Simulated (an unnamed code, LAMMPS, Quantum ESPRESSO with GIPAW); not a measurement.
# 7Li and 17O NMR of a model of germanate glass, part 3 of 3

LAMMPS, the unnamed code and Quantum ESPRESSO with GIPAW; PBE.

So far. Step 3 (Field gradients): The largest coupling is 68.7 MHz, on Ge4 (Ge[4]).

### Step 5. GIPAW: job nmr

Level of this step: DFT, PBE, plane-wave PAW (pslibrary 1.0.0 recipes), scalar-relativistic, GIPAW shieldings (Quantum ESPRESSO with GIPAW).

Linear response to a magnetic field of long wavelength gives the induced current, and from it the shielding tensor of every atom at once.

File nmr.in:

```
&inputgipaw
  job = 'nmr'
  prefix = 'x'
  tmp_dir = './tmp/'
  restart_mode = 'from_scratch'
  verbosity = 'low'
  q_gipaw = 0.01
  spline_ps = .true.
  conv_threshold = 1.0d-12
  use_nmr_macroscopic_shape = .false.
  pawproj(1) = .true.
  pawproj(2) = .true.
  pawproj(3) = .true.
  pawproj(4) = .true.
/
```

Run with:

```console
> mpirun -np 4 gipaw.x -in nmr.in > nmr.out
```

What it wrote:

```text
[banner, memory and clock lines left out]
[a note of our patched build left out]

     Parallelizing q-star over 1 images

     IMPORTANT: XC functional enforced from input :
     Exchange-correlation= PBE
                           (   1   4   3   4   0   0   0)
     Any further DFT definition will be discarded
     Please, verify this is what you really want

     Check: negative core charge=   -0.000003
[...]
projs nearly linearly dependent: l=0  n1,n2= 1, 2  s=  0.99585241
[...]
alpha_pv=     86.8726 eV

     spline_ps is .false., expect some extrapolation errors

     q-space interpolation up to    60.00 Rydberg

     GIPAW job: nmr
     NMR macroscopic correction: no
[...]
Computing the magnetic susceptibility     isolve=0    ethr=  0.1000E-11
     Starting from scratch
     k-point #    1 of     1      pool #  1

     End of magnetic susceptibility calculation

     f-sum rule (1st term):
          -224.1409          0.2547          0.2191
             0.2574       -224.3348          0.3952
             0.2171          0.4011       -224.1713

     f-sum rule (2nd term):
            -3.6616         -0.0040         -0.0136
            -0.0039         -3.6236         -0.0331
            -0.0131         -0.0336         -3.6233

     f-sum rule (should be  -227.7048):
          -227.8025          0.2507          0.2055
             0.2535       -227.9584          0.3621
             0.2041          0.3675       -227.7946

[... susceptibilities left out ...]
     Contributions to the NMR chemical shifts: -------------------------------

     Macroscopic shape contribution in ppm:                    0.00
             0.0000          0.0000          0.0000
             0.0000          0.0000          0.0000
             0.0000          0.0000          0.0000

     Core contribution in ppm:

     Atom  1  Ge  pos: (  0.225969  0.771573  0.214321)  core sigma:        2451.73
     Atom  2  Ge  pos: (  0.719121  0.135184  0.699802)  core sigma:        2451.73
     Atom  3  Ge  pos: (  0.735806  0.521117  0.296755)  core sigma:        2451.73
     Atom  4  Ge  pos: (  0.931487  0.122113  0.200801)  core sigma:        2451.73
     Atom  5  Ge  pos: (  0.522762  0.305777  0.063722)  core sigma:        2451.73
     Atom  6  Ge  pos: (  0.285084  0.623687  0.821230)  core sigma:        2451.73
     Atom  7  Ge  pos: (  0.994571  0.296438  0.492949)  core sigma:        2451.73
     Atom  8  K   pos: (  0.477933  0.403086  0.564618)  core sigma:        1193.41
     Atom  9  K   pos: (  0.588670  0.850023  0.138917)  core sigma:        1193.41
     Atom 10  K   pos: (  0.844089  0.825099  0.511394)  core sigma:        1193.41
     Atom 11  K   pos: (  0.155305  0.247231  0.836392)  core sigma:        1193.41
     Atom 12  K   pos: (  0.830570  0.518682  0.794513)  core sigma:        1193.41
     Atom 13  K   pos: (  0.306018 -0.001217  0.592059)  core sigma:        1193.41
     Atom 14  Li  pos: (  0.259908  0.103442  0.262333)  core sigma:           0.00
     Atom 15  Li  pos: (  0.177436  0.542789  0.496281)  core sigma:           0.00
     Atom 16  Li  pos: (  0.900617  0.849632  0.979023)  core sigma:           0.00
     Atom 17  Li  pos: (  1.037937  0.514355  0.157865)  core sigma:           0.00
     Atom 18  Li  pos: (  0.672332  1.131830  0.384861)  core sigma:           0.00
     Atom 19  Li  pos: (  0.435278  0.711177  0.452215)  core sigma:           0.00
     Atom 20  O   pos: (  0.321398  0.749284  0.031422)  core sigma:         271.07
     Atom 21  O   pos: (  0.393472  0.173614  0.119850)  core sigma:         271.07
     Atom 22  O   pos: (  0.079118  0.901295  0.149057)  core sigma:         271.07
     Atom 23  O   pos: (  0.452190  0.508242  0.863849)  core sigma:         271.07
     Atom 24  O   pos: (  0.619583  0.360661  0.235438)  core sigma:         271.07
[...]
Atom 15  Li  pos: (  0.177436  0.542789  0.496281)  Total sigma:          79.28
[...]
Li     15    anisotropy:    -13.87    eta:    0.4093
[...]
Atom 16  Li  pos: (  0.900617  0.849632  0.979023)  Total sigma:          80.28
[...]
Li     16    anisotropy:    -11.33    eta:    0.3106
[...]
Atom 17  Li  pos: (  1.037937  0.514355  0.157865)  Total sigma:          79.99
[...]
Li     17    anisotropy:     -7.62    eta:    0.5191
[...]
Atom 18  Li  pos: (  0.672332  1.131830  0.384861)  Total sigma:          78.98
[...]
Li     18    anisotropy:    -13.01    eta:    0.8112
[...]
Atom 19  Li  pos: (  0.435278  0.711177  0.452215)  Total sigma:          79.19
[...]
Li     19    anisotropy:    -15.41    eta:    0.4453
[...]
Atom 20  O   pos: (  0.321398  0.749284  0.031422)  Total sigma:         122.84
[...]
O      20    anisotropy:     46.58    eta:    0.3987
[...]
Atom 21  O   pos: (  0.393472  0.173614  0.119850)  Total sigma:         143.48
[...]
O      21    anisotropy:     96.70    eta:    0.4521
[...]
Atom 22  O   pos: (  0.079118  0.901295  0.149057)  Total sigma:         135.39
[...]
O      22    anisotropy:    106.80    eta:    0.5095
[...]
Atom 23  O   pos: (  0.452190  0.508242  0.863849)  Total sigma:         133.85
[...]
O      23    anisotropy:     96.33    eta:    0.6652
[...]
Atom 24  O   pos: (  0.619583  0.360661  0.235438)  Total sigma:         140.76
[...]
O      24    anisotropy:     89.69    eta:    0.0867
[...]
Atom 25  O   pos: (  0.866740  0.442001  0.436499)  Total sigma:         123.76
[...]
O      25    anisotropy:    110.75    eta:    0.5370
[...]
Atom 26  O   pos: (  0.112608  0.546404  0.863703)  Total sigma:         119.32
[...]
O      26    anisotropy:    124.59    eta:    0.7859
[...]
Atom 27  O   pos: (  0.596161  0.132159  0.545376)  Total sigma:         119.74
[...]
O      27    anisotropy:     58.78    eta:    0.3242
[...]
Atom 28  O   pos: (  0.350075  0.867230  0.335277)  Total sigma:         131.12
[...]
O      28    anisotropy:     52.86    eta:    0.1780
[...]
Atom 29  O   pos: (  0.789548  0.924598  0.815912)  Total sigma:         107.93
[...]
O      29    anisotropy:    110.22    eta:    0.9285
[...]
Atom 30  O   pos: (  0.169858  0.330569  0.545702)  Total sigma:         126.60
[...]
O      30    anisotropy:     71.33    eta:    0.4207
[...]
Atom 31  O   pos: (  0.158578  0.607661  0.296002)  Total sigma:         145.39
[...]
O      31    anisotropy:    103.88    eta:    0.5323
[...]
Atom 32  O   pos: (  0.312219  0.665068  0.628734)  Total sigma:         133.59
[...]
O      32    anisotropy:    -90.09    eta:    0.5809
[...]
Atom 33  O   pos: (  0.963878  0.297850  0.126635)  Total sigma:          70.57
[...]
O      33    anisotropy:    -94.58    eta:    0.9827
[...]
Atom 34  O   pos: (  0.759743  0.038966  0.237444)  Total sigma:         116.15
[...]
O      34    anisotropy:     76.54    eta:    0.3127
[...]
Atom 35  O   pos: (  0.039836  0.092884  0.385304)  Total sigma:          91.81
[...]
O      35    anisotropy:    -71.80    eta:    0.4547
[...]
Atom 36  O   pos: (  0.621670  0.631137  0.412401)  Total sigma:         121.15
[...]
O      36    anisotropy:     80.23    eta:    0.4047
[...]
Atom 37  O   pos: (  0.647246  0.281844  0.826106)  Total sigma:         136.98
[...]
O      37    anisotropy:     76.08    eta:    0.7315
[...]
Atom 38  O   pos: (  0.828566  0.617244  0.154790)  Total sigma:         128.48
[...]
O      38    anisotropy:    110.76    eta:    0.5611
[...]
Atom 39  O   pos: (  0.903462  0.221257  0.658357)  Total sigma:         108.10
[...]
O      39    anisotropy:     85.44    eta:    0.6815
[...]
```

This build of gipaw.x prints that it isn't audited and that its numbers are no references by themselves.

The f-sum rule, a check on cutoff and mesh, is missed by at most 0.25 electrons on its diagonal, or 0.007 an atom. Its off-diagonal terms don't vanish on a single k-point.

### Step 6. NMR parameters atom by atom

To read the numbers as a spectroscopist would, each atom is sorted by its first and second neighbours.

Reference lines, from the same functional and files: 7Li: δ = (88.02 − σ), zero at aqueous Li+, fitted to 7 measured sites in Li2CO3, Li2O, Li2S, Li2Si2O5, Li3PO4, LiF and SrLi2SiO4, with a scatter of 0.56 ppm (standard error over the points kept). Those crystals were relaxed in atoms and cell by the unnamed code on the PAW set used for this model (soft_1). The σ that goes into the line is σ_iso plus the shape term of a spherical sample, 8.0 ppm here.

The shieldings hold no macroscopic shape term. Neighbours count within bond cut-offs, each next neighbour once, also across a shared edge; Qn counts bridges to any network cation, and angles are those at anions between two network cations; modifiers count anions within a fixed reach (Li 2.6, Na and Ca 3.0, Sr 3.2, Ba 3.4, K 3.45 Å to O), and bonds to H stay out of an anion's mean; (×n) marks like atoms. Qn is a tetrahedron with n bridging anions; a number in brackets is a coordination number. C_Q is for 7Li, 17O, 39K and 73Ge.

| atom | surroundings | further | mean bond (Å) | bridge angle (°) | σ_iso (ppm) | span (ppm) | δ_iso (ppm) | C_Q (MHz) | η_Q |
| --- | --- | --- | --- | --- | --- | --- | --- | --- | --- |
| Ge1 | Ge[4] | next 2 Ge | 1.794 | 126 | 1287 | 336 | - | 38.3 | 0.95 |
| Ge2 | Ge[4] | next 2 Ge | 1.792 | 144 | 1312 | 409 | - | 48.9 | 0.69 |
| Ge3 | Ge[4] | next 2 Ge | 1.791 | 143 | 1321 | 421 | - | 51.1 | 0.61 |
| Ge4 | Ge[4] | next 2 Ge | 1.790 | 123 | 1295 | 554 | - | 68.7 | 0.50 |
| Ge5 | Ge[4] | next 3 Ge | 1.783 | 144 | 1344 | 311 | - | 36.7 | 0.20 |
| Ge6 | Ge[4] | next 2 Ge | 1.790 | 132 | 1301 | 363 | - | 44.4 | 0.81 |
| Ge7 | Ge[4] | next 3 Ge | 1.788 | 133 | 1302 | 228 | - | 31.6 | 0.72 |
| K8 | K[7] | - | 2.862 | - | 1140.3 | 87.8 | - | -3.62 | 0.57 |
| K9 | K[7] | - | 2.841 | - | 1137.3 | 78.3 | - | -3.59 | 0.71 |
| K10 | K[5] | - | 2.948 | - | 1187.2 | 44.4 | - | 2.69 | 0.71 |
| K11 | K[6] | - | 2.735 | - | 1123.3 | 76.0 | - | -2.83 | 0.99 |
| K12 | K[7] | - | 2.930 | - | 1173.3 | 54.2 | - | -3.36 | 0.64 |
| K13 | K[6] | - | 2.964 | - | 1191.3 | 49.7 | - | -3.01 | 0.71 |
| Li14 | Li[3] | - | 1.990 | - | 79.77 | 14.7 | 0.26 | -0.426 | 0.47 |
| Li15 | Li[3] | - | 1.940 | - | 79.28 | 15.8 | 0.74 | -0.429 | 0.29 |
| Li16 | Li[3] | - | 1.956 | - | 80.28 | 12.5 | -0.25 | -0.329 | 0.50 |
| Li17 | Li[4] | - | 2.016 | - | 79.99 | 8.9 | 0.04 | -0.149 | 0.63 |
| Li18 | Li[3] | - | 1.896 | - | 78.98 | 16.5 | 1.05 | -0.390 | 0.54 |
| Li19 | Li[3] | - | 1.896 | - | 79.19 | 17.7 | 0.84 | -0.453 | 0.26 |
| O20 | bridging Ge-O-Ge | near 2 K | 1.836 | 120 | 122.8 | - | - | -6.65 | 0.78 |
| O21 | non-bridging Ge-O | near 2 K, 1 Li | 1.718 | - | 143.5 | - | - | -6.62 | 0.06 |
| O22 | bridging Ge-O-Ge | near 1 K, 1 Li | 1.843 | 132 | 135.4 | - | - | -6.92 | 0.45 |
| O23 | bridging Ge-O-Ge | near 2 K | 1.818 | 144 | 133.8 | - | - | -8.10 | 0.30 |
| O24 | bridging Ge-O-Ge | near 1 K, 1 Li | 1.832 | 136 | 140.8 | - | - | -7.63 | 0.62 |
| O25 | bridging Ge-O-Ge | near 1 K | 1.818 | 150 | 123.8 | - | - | -8.26 | 0.40 |
| O26 | non-bridging Ge-O | near 2 K, 1 Li | 1.722 | - | 119.3 | - | - | -6.73 | 0.11 |
| O27 | non-bridging Ge-O | near 3 K, 1 Li | 1.755 | - | 119.7 | - | - | -6.55 | 0.18 |
| O28 | non-bridging Ge-O | near 2 K, 2 Li | 1.760 | - | 131.1 | - | - | -6.79 | 0.19 |
| O29 | non-bridging Ge-O | near 2 K, 1 Li | 1.730 | - | 107.9 | - | - | -7.03 | 0.14 |
| O30 | non-bridging Ge-O | near 3 K, 1 Li | 1.737 | - | 126.6 | - | - | -6.72 | 0.15 |
| O31 | non-bridging Ge-O | near 2 Li | 1.735 | - | 145.4 | - | - | -6.68 | 0.10 |
| O32 | non-bridging Ge-O | near 2 K, 2 Li | 1.767 | - | 133.6 | - | - | -6.37 | 0.11 |
| O33 | non-bridging Ge-O | near 2 K, 1 Li | 1.720 | - | 70.6 | - | - | -7.21 | 0.04 |
| O34 | non-bridging Ge-O | near 2 K, 1 Li | 1.728 | - | 116.2 | - | - | -6.75 | 0.13 |
| O35 | bridging Ge-O-Ge | near 2 K, 1 Li | 1.838 | 114 | 91.8 | - | - | 5.67 | 0.93 |
| O36 | non-bridging Ge-O | near 3 K, 1 Li | 1.745 | - | 121.1 | - | - | -6.43 | 0.09 |
| O37 | bridging Ge-O-Ge | near 2 K | 1.819 | 152 | 137.0 | - | - | -8.90 | 0.22 |
| O38 | non-bridging Ge-O | near 2 K, 2 Li | 1.733 | - | 128.5 | - | - | -7.10 | 0.09 |
| O39 | bridging Ge-O-Ge | near 2 K | 1.827 | 136 | 108.1 | - | - | -7.72 | 0.46 |

Gathered by surroundings (P_Q = |C_Q| (1 + η²/3)^½):

| nucleus | surroundings | atoms | scale | mean (ppm) | range (ppm) | mean P_Q (MHz) |
| --- | --- | --- | --- | --- | --- | --- |
| 7Li | Li[3] | 5 | δ_iso | 0.53 | -0.25 to 1.05 | 0.417 |
| 7Li | Li[4] | 1 | δ_iso | 0.04 | - | 0.159 |
| 17O | non-bridging Ge-O | 12 | σ_iso | 122.0 | 70.6 to 145.4 | 6.76 |
| 17O | bridging Ge-O-Ge | 8 | σ_iso | 124.2 | 91.8 to 140.8 | 7.83 |
| 39K | K[7] | 3 | σ_iso | 1150.3 | 1137.3 to 1173.3 | 3.76 |
| 39K | K[6] | 2 | σ_iso | 1157.3 | 1123.3 to 1191.3 | 3.26 |
| 39K | K[5] | 1 | σ_iso | 1187.2 | - | 2.90 |
| 73Ge | Ge[4] | 7 | σ_iso | 1309 | 1287 to 1344 | 48.88 |

Simulated spectrum: 7Li fast MAS, 18.8 T (311.1 MHz), central transition to second order, lines broadened by 1.2 ppm; rigid lattice, with dipolar and J couplings and satellite transitions left out.

(δ (ppm), intensity): (5.90, 0.00), (5.58, 0.00), (5.26, 0.00), (4.95, 0.01), (4.63, 0.01), (4.31, 0.01), (3.99, 0.01), (3.68, 0.01), (3.36, 0.01), (3.04, 0.02), (2.73, 0.02), (2.41, 0.04), (2.09, 0.07), (1.77, 0.17), (1.46, 0.38), (1.14, 0.67), (0.82, 0.91), (0.51, 1.00), (0.48, 1.00), (0.19, 0.96), (-0.13, 0.79), (-0.45, 0.54), (-0.76, 0.30), (-1.08, 0.14), (-1.40, 0.06), (-1.71, 0.03), (-2.03, 0.02), (-2.35, 0.02), (-2.67, 0.01), (-2.98, 0.01), (-3.30, 0.01), (-3.62, 0.01), (-3.94, 0.01), (-4.25, 0.01), (-4.57, 0.00), (-4.89, 0.00), (-5.18, 0.00)

Well-separated maxima, weaker and overlapping ones left out (ppm: height): 0.48: 1.00.

### Step 7. Outcome

```json
{"non-bridging anions per network cation": "1.71", "7Li, Li with 3 neighbours": "5 atoms, mean δ_iso 0.53 ppm, mean P_Q 0.42 MHz", "7Li, Li with 4 neighbours": "1 atom, mean δ_iso 0.04 ppm, mean P_Q 0.16 MHz", "17O, non-bridging Ge-O": "12 atoms, mean σ_iso 122.0 ppm, mean P_Q 6.76 MHz", "17O, bridging Ge-O-Ge": "8 atoms, mean σ_iso 124.2 ppm, mean P_Q 7.83 MHz", "39K, K with 7 neighbours": "3 atoms, mean σ_iso 1150.3 ppm, mean P_Q 3.76 MHz", "39K, K with 6 neighbours": "2 atoms, mean σ_iso 1157.3 ppm, mean P_Q 3.26 MHz", "39K, K with 5 neighbours": "1 atom, mean σ_iso 1187.2 ppm, mean P_Q 2.90 MHz", "73Ge, Ge with 4 neighbours": "7 atoms, mean σ_iso 1309 ppm, mean P_Q 48.88 MHz"}
```

The 39 atoms fall into 8 classes of surroundings; 7Li covers δ_iso -0.25 to 1.05 ppm over Li[3] and Li[4]. The 7Li shift falls as the mean bond lengthens (correlation -0.77 over 6 atoms). Non-bridging oxygens have smaller couplings than bridging ones (mean P_Q 6.8 against 7.8 MHz). The 39K shift (read from the shieldings) falls as the mean bond lengthens (correlation -0.95 over 6 atoms). Over the 7 sites of class Ge[4], σ_iso rises with the mean bridging angle, by 1.8 ppm for each degree (correlation +0.84; few points, so a rough guide). The cell grew by 6.3 % in volume. A cell this small, quenched at 20 K/ps, samples local units but gives no reliable shares of them. Strain and the lack of motion tend to raise the couplings of tetrahedral and modifier sites above measured ones. In tests on four oxide crystals this set-up gave field gradients 4 to 9 % above those of a second PAW code at oxygen, and 6 % below at Al in corundum. The response used a single k-point, (¼, ¼, ¼). In tests on three oxide cells of about 25 atoms that left errors of 1 to 3.5 ppm on Si and Al, under 1 ppm on B, Li and H and 5 to 12 ppm on O (r.m.s., against a shifted 2×2×2 mesh); other nuclei were not tested. Spans missed by up to 10 ppm on Si and Al and by tens of ppm on O, so none are given for anions.

[Banner, clock, file and message-heading lines were taken out of the pw.x and gipaw.x logs.]

[Logs are printed without paths, hosts, clocks, repeated set-up lines and the standing remarks that a program may print on its own settings, such as how far it seeks lower states.]

[Hosts, paths, dates, database ids (printed as entryN), source tags and the programs' standing remarks are cut or masked in the printed files.]

[Where a shifted k mesh is named, it is that of the shielding runs; field gradients and relaxations by the unnamed code can have run on the unshifted mesh.]

[This study's Quantum ESPRESSO runs used a patched development version (8.0dev).]
